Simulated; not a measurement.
## TaO2 monolayer (1T): phonon inputs changed

Wanted: the effect of changed and faulty phonon settings on TaO2 monolayer (1T).

Calculated with an electronic-structure code; DFT PBE, scalar-relativistic, plane waves, PAW.

## Step 1: Starting point

The cell holds 3 atoms: 1 Ta and 2 O. Cell: a = 3.043 Å, b = 3.043 Å, c = 28.308 Å, α = 90.0°, β = 90.0°, γ = 120.0°. Vacuum lies along c.

## Step 2: Zone-centre response

The cell comes from relaxations at this level that are not shown. The zone centre comes first: it holds the modes that light can see, as far as symmetry allows. No field response is asked, since the mesh shows no gap.

input.yaml

```yaml
crystal:
  lattice:
    - [3.0429277057, 0.0, 0.0]
    - [-1.5214638529, 2.635252695, 0.0]
    - [0.0, 0.0, 28.308]
  atoms:
    - { symbol: Ta, position: [0.0, 0.0, 0.3532570298] }
    - { symbol: O, position: [0.3333333333, 0.6666666667, 0.392836811] }
    - { symbol: O, position: [0.6666666667, 0.3333333333, 0.3136772486] }
  periodic: [true, true, false]
kpoints:
  mp_grid: { grid: [18, 18, 1] }
hamiltonian:
  xc: pbe
scf:
  occupations: { method: methfessel_paxton, width: 0.15 }
output:
  eigenvalues: true
phonons:
  method: dfpt
```

Started as:

```console
> dft run input.yaml --threads 8 --pin off --max-ram 14336MiB --backend cpu --events-out ev --progress --plain --runs-dir out
```

Numbers of over 12 decimals in the logs are rounded to 6 here.

Log:

```text
Warning: crystal.symmetry: narrowed to the stabiliser of the run's FFT grids — unitary ops 12 → 6. A phonons.method: dfpt run fills in the rows of the dynamical matrix that it does not solve by its symmetry operations, which is exact only for operations that map its FFT grids onto themselves: filled in by any other, the frequencies could depend on the order in which like atoms are typed, or, by more than the grids' own error, on where the crystal sits among the grids' points. Excluded: 6 operations. The run can therefore solve more perturbations, solve them on more k-points, or both, and cost more. [rest of the remark cut]
Engine: dft, aarch64-unknown-linux-gnu
Pseudopotentials: kind: paw
Pseudopotential: Ta, paw, valence charge 13, recommended cutoff 420 eV (normal), Ta.paw
Pseudopotential: O, paw, valence charge 6, recommended cutoff 420 eV (normal), O.paw
Functional definition: PBE
  parameter kappa = 0.804
  parameter beta = 0.066725
  exchange = pbe_x(kappa = kappa, mu = beta*pi^2/3)
  correlation = pbe_c(beta = beta)
Crystal: 3 atoms, lattice volume = 226.999 Å³
Basis set: ecut = 420 eV, 4403 PW (Γ), exchange–correlation on 48×48×384 points (8 copies of the dense FFT grid, shifted against one another)
Bands: 17, of which v1, the nominal top of the filled ones, is band 13 counted from 1 (12 counted from 0)
Symmetry: 12 space group operations
k-points: 91 of 324 (irreducible under 2 space group operations, time reversal used)
Non-local potential: Ta, projectors of the file, l = 0: 3, l = 1: 2, l = 2: 2, l = 3: 1
Non-local potential: O, projectors of the file, l = 0: 2, l = 1: 2, l = 2: 1
PAW form: soft (Blöchl's): semilocal exchange-correlation on the pseudo side does not see the compensation charge
PAW one-centre angular grid: Ta, 590 points (default); XC on 64 Gauss nodes
PAW one-centre angular grid: O, 110 points (default); XC on 64 Gauss nodes
Initial density: superposition of atomic densities (neutral atoms: chi_scale 0, normalization atom), corrected by the library's trained network
Initial wavefunctions: pseudopotential atomic-orbital guess
Functional: x = pbe(κ = 0.804, μ = 0.219515), c = pbe(β = 0.066725)
SCF iter   1: F=—  HF=-11069.082569 eV  |F-HF|=—  |Δ(HF+E_count)|=         —  Δρ=2.93e-3  dr2=1.35e-2  ethr=1.77e-3  ⟨swp⟩=11.7  Hψ=13312  notcnv=0
preconditioner: auto → LDOS  [metal: Δε(μ)=0.052 eV  Ē_g=11.991 eV  σ=0.150 eV  W_gap=0.28  n_scr=16 (ndim 8)  ℏωp=10.2 eV  f_vac=0.815  D(μ)=2.52/eV (n_scr^D=12)  β→1.0]
SCF iter   2: F=—  HF=-11069.083617 eV  |F-HF|=—  |Δ(HF+E_count)|=   1.05e-3  S|Δr|=    0.00e0  Δρ=1.27e-3  dr2=2.09e-3  ethr=5.41e-5  ⟨swp⟩=3.4  Hψ=4283  notcnv=0
SCF iter   3: F=—  HF=-11069.083254 eV  |F-HF|=—  |Δ(HF+E_count)|=   3.63e-4  S|Δr|=    0.00e0  Δρ=3.41e-4  dr2=2.60e-4  ethr=8.38e-6  ⟨swp⟩=3.3  Hψ=3145  notcnv=0
SCF iter   4: F=—  HF=-11069.083283 eV  |F-HF|=—  |Δ(HF+E_count)|=   2.91e-5  S|Δr|=    0.00e0  Δρ=9.89e-5  dr2=2.68e-5  ethr=1.04e-6  ⟨swp⟩=3.1  Hψ=2970  notcnv=0  defer=1
SCF iter   5: F=—  HF=-11069.083283 eV  |F-HF|=—  |Δ(HF+E_count)|=   2.45e-7  S|Δr|=    0.00e0  Δρ=2.32e-5  dr2=1.17e-6  ethr=1.07e-7  ⟨swp⟩=3.4  Hψ=3124  notcnv=0  defer=1
SCF iter   6: F=—  HF=-11069.083375 eV  |F-HF|=—  |Δ(HF+E_count)|=   9.24e-5  S|Δr|=    0.00e0  Δρ=3.84e-6  dr2=3.34e-8  ethr=4.68e-9  ⟨swp⟩=3.6  Hψ=3503  notcnv=0  defer=1
SCF iter   7: F=—  HF=-11069.083375 eV  |F-HF|=—  |Δ(HF+E_count)|=   2.05e-7  S|Δr|=    0.00e0  Δρ=4.74e-7  dr2=3.38e-10  ethr=1.33e-10  ⟨swp⟩=3.7  Hψ=3590  notcnv=0  defer=1
SCF iter   8: F=—  HF=-11069.083375 eV  |F-HF|=—  |Δ(HF+E_count)|=   1.57e-8  S|Δr|=    0.00e0  Δρ=8.43e-8  dr2=1.46e-11  ethr=1.35e-12  ⟨swp⟩=4.0  Hψ=3983  notcnv=0  defer=1
SCF iter   9: F=-11069.083375 eV  HF=-11069.083375 eV  |F-HF|=2.18e-11  |Δ(HF+E_count)|=  3.42e-10  S|Δr|=    0.00e0  Δρ=1.20e-8  dr2=2.98e-13  ethr=1.00e-12  ⟨swp⟩=15.7  Hψ=13023  notcnv=0
SCF 1 converged in 9 iterations: F = -11069.083375 eV  dr2 = 2.98e-13
  greatest PAW one-centre occupation: 0.999 electrons in one spin orbital (limit 2), on the Ta atom at site 0 (counted from 0), in its partial waves of l = 0
DFPT response loops at Γ: preconditioner auto → none (partly filled bands, converged f_vac=0.814); β = 0.50; Broyden in place of MSR1
SCF converged after 9 iterations
Stability not checked: this state was not tested for a lower state beside it, because cold or Methfessel-Paxton smearing, or corrected tetrahedra, fill the levels in a way that the test cannot read (fill_not_monotonic; see scf.lower_state_search)
Free energy (F): -11069.083375 eV
Harris-Foulkes:  -11069.083375 eV  (|F-HF|=2.18e-11)
Internal energy: -11069.080782 eV  (E = F + TS)
E sigma→0 (E₀):  -11069.082727 eV
Entropy (-TS):   -0.002593 eV (-0.864 meV/atom)
Fermi energy:    -5.067217 eV
--- Per-component energies (eV) ---
  E_band       = -638.561344
  E_kinetic    = 714.748390
  E_local      = -43806.004742  (includes V_loc(G=0)·N_el)
  E_nonlocal   = 109.718891
  E_hartree    = 21459.112994
  E_xc         = -365.368560
  E_vxc        = -391.412613  (∫ρ·V_xc dr)
  E_paw        = -8712.350311  (= ΣΔE_a)
  E_vpaw       = -183.842309  (= ΣTr[D̂ρ^β])
  E_aug_tail   = 0.005102  (compensation charges beyond the density's cutoff)
  E_ewald      = 19531.057455
  E_smearing   = -0.002593  (= −TS)
  E_closure    = 0.000000  (closes the sum)
  Σ components = -11069.083375   (vs F -11069.083375, Δ=0.00e0)
--- Band table (eV; the first three rows and the last of 91) ---
  k-point 0: bands = [... 9 lower, -9.6291, -9.1417, -9.1417, -4.9293, -4.9293, -3.4390, -2.3279, -0.4677]
  k-point 1: bands = [... 9 lower, -9.5638, -9.3147, -9.2039, -4.9448, -4.8388, -3.4278, -2.1924, -0.5541]
  k-point 2: bands = [... 9 lower, -9.7939, -9.3772, -9.3641, -5.0048, -4.5921, -3.4012, -1.8225, -0.7561]
  k-point 90: bands = [... 9 lower, -10.8093, -10.4619, -9.5477, -4.5792, -4.0568, -2.5585, 0.1500, 0.5133]
--- Phonons (Γ-DFPT): 6 representative perturbations + reference, on 91 of 324 k-points (Σ response iterations 31) ---
  ASR residual: 3.992e-5 → 0.000e0 eV/Å²; symmetrization residual: 1.085e-5 eV/Å²
  The last average, over the group as it would stand without the narrowing to the FFT grids, took up to 1.063e-6 eV/Å² of the zone centre's force constants
  ASR residual per site (eV/Å²): 3.99e-5 5.81e-6 7.56e-6
  Γ frequencies (cm⁻¹): 0.00 0.00 0.00 313.19 313.19 316.36 316.36 568.31 593.73
  non-analytic LO–TO correction: not included (Born effective charges unavailable; polar crystals: no LO–TO splitting at Γ)
```

Run time: 33 s. Hardware: 8 threads of Arm Neoverse V2, shared host; peak memory 1.5 GiB; 4 min of CPU time.

In the SCF lines HF is the Harris–Foulkes energy and dr2 the Hartree energy of the density residual, in eV; the loop may stop once dr2 is under the threshold and the program's other checks hold. Hψ counts applications of the Hamiltonian.

Numbers from this step:

```
gap on the k-mesh                                       : 0 eV
sum-rule residual before enforcement                    : 3.99e-5 eV/Å²
point group                                             : -3m
area per atom                                           : 2.673 Å²
highest optical mode at the zone centre (no LO-TO term) : 593.7 cm⁻¹
lowest optical zone-centre mode                         : 313.2 cm⁻¹
```

Patterns of degenerate modes are one choice out of their space. The modes at Γ (shares of kinetic energy by element, %):

| mode | frequency (cm⁻¹) | symmetry | Ta % | O % |
| --- | --- | --- | --- | --- |
| 1 | 0.0 | acoustic | 85 | 15 |
| 2 | 0.0 | acoustic | 85 | 15 |
| 3 | 0.0 | acoustic | 85 | 15 |
| 4 | 313.2 | Eu | 15 | 85 |
| 5 | 313.2 | Eu | 15 | 85 |
| 6 | 316.4 | Eg | 0 | 100 |
| 7 | 316.4 | Eg | 0 | 100 |
| 8 | 568.3 | A1g | 0 | 100 |
| 9 | 593.7 | A2u | 15 | 85 |

Displacements in mode 4 (313.2 cm⁻¹), the largest set to 1:
```
Ta1 -0.18 -0.02  0.00
O2   1.00  0.09  0.00
O3   1.00  0.09  0.00
```

Displacements in mode 6 (316.4 cm⁻¹), the largest set to 1:
```
Ta1  0.00  0.00  0.00
O2  -1.00 -0.57  0.00
O3   1.00  0.57  0.00
```

Before it was imposed, the acoustic sum rule was missed by 4.0e-5 eV/Å². Small misses are needed for a sound result but don't prove that mesh and cutoff are converged. The lowest optical mode is real, 313 cm⁻¹.

## Step 3: The dispersion

Stability and thermal properties need the whole zone. Linear response on a 6×6×1 q mesh gives force constants as far as a supercell of that size would.

Changes to input.yaml since step 2:

```diff
@@ -20 +20,10 @@
   method: dfpt
+  qmesh: [6, 6, 1]
+  temperatures: { t_max: 1000, t_step: 50 }
+  qpath:
+    path:
+      - [0.0, 0.0, 0.0]
+      - [0.5, 0.0, 0.0]
+      - [0.33333333, 0.33333333, 0.0]
+      - [0.0, 0.0, 0.0]
+    npoints: 10
```

Log:

```text
[...]
Crystal: 3 atoms, lattice volume = 226.999 Å³
Basis set: ecut = 420 eV, 4403 PW (Γ), exchange–correlation on 48×48×384 points (8 copies of the dense FFT grid, shifted against one another)
Bands: 17, of which v1, the nominal top of the filled ones, is band 13 counted from 1 (12 counted from 0)
Symmetry: 12 space group operations
k-points: 37 of 324 (irreducible under 6 space group operations, time reversal used)
[...]
SCF iter   1: F=—  HF=-11069.082388 eV  |F-HF|=—  |Δ(HF+E_count)|=         —  Δρ=2.91e-3  dr2=1.33e-2  ethr=1.77e-3  ⟨swp⟩=11.6  Hψ=5380  notcnv=0
[...]
SCF iter   9: F=-11069.083375 eV  HF=-11069.083375 eV  |F-HF|=2.36e-11  |Δ(HF+E_count)|=  5.15e-10  S|Δr|=    0.00e0  Δρ=1.77e-8  dr2=8.34e-13  ethr=1.00e-12  ⟨swp⟩=15.8  Hψ=5301  notcnv=0
SCF 1 converged in 9 iterations: F = -11069.083375 eV  dr2 = 8.34e-13
[...]
phonons: the bands overlap, so this run is a metal and interpolates without the dipole-dipole term. If the crystal is really an insulator or semiconductor, its LO-TO splitting is missing
NSCF: frozen V_eff on 37 k-points
WARN: eigensolver did not converge (k=0): 1 band(s) unlocked after 2 eigensolves, warm-restarted (20 sweeps on the last) at ethr=1.13e-12 eV (storage-precision floor; scheduled 1.00e-12 eV) (lowest unlocked band 16, counted from 0; max residual 1.64e-3 eV among the unlocked bands, 1.64e-3 eV over every band; other slots of this pass that fall short are told together in one closing line; warning suppressed until the next SCF loop or pass starts)
WARN: eigensolver did not converge in 4 slots of this pass, the one above among them; of largest residual over every band (k=0): 1 band(s) unlocked (lowest unlocked band 16, counted from 0; max residual 1.64e-3 eV among the unlocked bands, 1.64e-3 eV over every band); of lowest unlocked band (k=0): band 16
[...]
DFPT response loops at q = (0, 0, 0) (fractional): preconditioner auto → none (partly filled bands, converged f_vac=0.814); β = 0.50; Broyden in place of MSR1
[...]
SCF converged after 9 iterations
[...]
Free energy (F): -11069.083375 eV
[...]
Internal energy: -11069.080782 eV  (E = F + TS)
E sigma→0 (E₀):  -11069.082727 eV
Entropy (-TS):   -0.002593 eV (-0.864 meV/atom)
Fermi energy:    -5.067218 eV
[...]
--- Band table (eV; the first three rows and the last of 37) ---
  k-point 0: bands = [... 9 lower, -9.6291, -9.1417, -9.1417, -4.9293, -4.9293, -3.4390, -2.3279, -0.4677]
  k-point 1: bands = [... 9 lower, -9.5638, -9.3147, -9.2039, -4.9448, -4.8388, -3.4278, -2.1924, -0.5541]
  k-point 2: bands = [... 9 lower, -9.7939, -9.3772, -9.3641, -5.0048, -4.5921, -3.4012, -1.8225, -0.7561]
  k-point 36: bands = [... 9 lower, -10.4890, -10.4890, -9.8678, -4.1450, -3.6116, -3.6116, 0.6087, 0.6087]
--- Phonons (Γ-DFPT): 6 representative perturbations + reference (Σ response iterations 31) ---
  ASR residual: 5.274e-5 → 0.000e0 eV/Å²; symmetrization residual: 7.160e-6 eV/Å²
[...]
ASR residual per site (eV/Å²): 5.27e-5 6.34e-6 6.68e-6
  Γ frequencies (cm⁻¹): 0.00 0.00 0.00 313.19 313.19 316.36 316.36 568.31 593.73
--- Phonons (arbitrary-q DFPT): 7 irreducible q on the 6×6×1 mesh ---
  q = [0.0000, 0.0000, 0.0000] (star 1, of the zone-centre solve; hermiticity 4.06e-7, symmetrization 3.87e-11, taken by the last average 2.81e-8): 0.00 0.00 0.00 313.19 313.19 316.36 316.36 568.31 593.73
  q = [0.0000, 0.1667, 0.0000] (star 6, 9 solved perturbations on 171 of 324 k-point pairs; hermiticity 4.79e-7, symmetrization 1.46e-10, taken by the last average 4.08e-8): -171.76 -67.61 22.08 213.49 255.84 284.95 315.93 524.65 553.70
[...]
q = [0.1667, 0.1667, 0.0000] (star 6, 6 solved perturbations in 1485 linear systems a pass and spin channel, the states on 324 of 324 k-point pairs; hermiticity 8.16e-7, symmetrization 1.87e-10, taken by the last average 1.75e-7): -279.94 -71.94 58.39 215.35 296.33 321.76 328.83 498.24 536.44
[...]
sum rule: each row above includes the acoustic sum rule's correction from the zone centre's row sums; it moved no ω² by more than (0.34 cm⁻¹)²
  mesh force constants: q→R imaginary residual 6.34e-18; ASR residual 5.274e-5 → 0.000e0 eV/Å²; symmetrization residual 5.329e-15 eV/Å²
  interpolated dispersion: 31 rows × 9 modes
  density of states and harmonic sums: on the 24×24×1 q-mesh, interpolated from the force constants of a 6×6×1 supercell (no non-analytic term)
  largest difference from the sums on the solved wave vectors: F 4.74e-2 eV, S 6.26e-5 and C_V 1.53e-5 eV/K
  zero-point energy: 0.147618 eV/cell   skipped modes (ω ≤ 0): 107, of them read as no rigid motion or as one in doubt: 104 (1.762e0 modes/cell left out, lowest -318.70 cm⁻¹)   left out of the sums: 1.96e-1 of the cell's modes: C_V's classical limit lies that fraction below 3 k_B per atom; for a crystal, a wire or a layer, F and S can be off by more, and a phonons.interpolated_qmesh denser along its periods is the remedy for the sampling
```

Run time: 8.3 min. Hardware: 8 threads; peak memory 2.7 GiB.

Numbers from this step:

```
sum-rule residual before enforcement                    : 5.27e-5 eV/Å²
lowest frequency on the path                            : -320.7 cm⁻¹
highest frequency on the path or at a solved wavevector : 593.7 cm⁻¹
lowest mode on the q mesh (acoustic modes at Γ apart)   : -318.7 cm⁻¹
```

Frequencies (cm⁻¹) solved at each irreducible wavevector; negative means imaginary. Frequencies by wavevector, by row:

| q in reciprocal lattice units | star | mode 1 | mode 2 | mode 3 | mode 4 | mode 5 | mode 6 | mode 7 | mode 8 | mode 9 |
| --- | --- | --- | --- | --- | --- | --- | --- | --- | --- | --- |
| 0 0 0 | 1 | 0 | 0 | 0 | 313.2 | 313.2 | 316.4 | 316.4 | 568.3 | 593.7 |
| 0 0.1667 0 | 6 | -171.8 | -67.6 | 22.1 | 213.5 | 255.8 | 284.9 | 315.9 | 524.6 | 553.7 |
| 0 0.3333 0 | 6 | -318.7 | -69.5 | 49.2 | 298.9 | 305.5 | 329.4 | 340 | 476.9 | 535.5 |
| 0 -0.5 0 | 3 | -189.6 | 88.8 | 103.4 | 321.6 | 354.9 | 383.6 | 394.8 | 470.9 | 530.3 |
| 0.1667 0.1667 0 | 6 | -279.9 | -71.9 | 58.4 | 215.3 | 296.3 | 321.8 | 328.8 | 498.2 | 536.4 |
| 0.1667 0.3333 0 | 12 | -161.6 | -81.7 | 82.2 | 269.1 | 319.6 | 371.4 | 412.3 | 476.6 | 523.6 |
| 0.3333 0.3333 0 | 2 | -16 | -16 | 91.3 | 303.9 | 350.2 | 407.7 | 407.7 | 498.4 | 498.4 |

Symmetry leaves 7 wavevectors to solve. The lowest mode among them, the acoustic zeros apart, lies at q = (0, 0.333, 0) and is imaginary, 318.7i cm⁻¹, so the energy falls along it.

## Step 4: Test: a key typed from memory

The change under test: a key typed from memory. Against the base run the input also has no q mesh and a cap on SCF iterations.

input.yaml, the sections that differ from step 3:

```yaml
scf:
  occupations: { method: methfessel_paxton, width: 0.15 }
  max_iter: 100
phonons:
  method: dfpt
  qgrid: [2, 2, 2]
# crystal, kpoints, hamiltonian, output: as in step 3
```

Log:

```text
Error: YAML parse error: error: line 22 column 3: unknown field `qgrid`, expected one of method, supercell, amplitude, qpath, qmesh, interpolated_qmesh, qpoints, eigenvectors, temperatures, dr2_threshold, exx_dynamical_matrix_threshold, symmetry_images, mixed_precision, dielectric, raman, dynamical_quadrupoles, non_analytic_term, field_mesh, carrier_screening, isolated, response_accuracy, lo_to_directions, rigid_moti [...]
  --> <input>:22:3
   |
20 | phonons:
21 |   method: dfpt
22 |   qgrid: [2, 2, 2]
   |   ^ unknown field `qgrid`, expected one of method, supercell, amplitude, qpath, qmesh, interpolated_qmesh, qpoints, eigenvectors, temperatures, dr2_threshold, exx_dynamical_matrix_threshold, symmetry_images, mixed_precision, dielectric, raman, dynamical_quadrupoles, non_analytic_term, field_mesh, carrier_screening, isolated, response_accuracy, lo_to_directions, rigid_motions, displaced_sites, displacement_patterns, masses, electron_phonon_deformation_potentials, third_order, lattice_thermal_conductivity, electrical_resistivity, superconductivity, electron_phonon_force_constants, electron_occupations, carrier_mobility, self_consistent, thermal_expansion, commensurate_couplings
```

Elapsed: 0.01 s, on 8 threads; peak memory 0.1 GiB.

The input was rejected at the start.

The program's message: “Error: YAML parse error: error: line 22 column 3: unknown field `qgrid`, expected one of method, supercell, amplitude, qpath, qmesh, interpolated_qmesh, qpoints, eigenvectors, temperatures, dr2_thresh …”

A key was misspelt on purpose.

(Part 1 of 2 ends here.)

[Logs are printed without paths, hosts, clocks, repeated set-up lines and the standing remarks that a program may print on its own settings, such as how far it seeks lower states.]

[Hosts, paths, dates, database ids (printed as entryN), source tags and the programs' standing remarks are cut or masked in the printed files.]
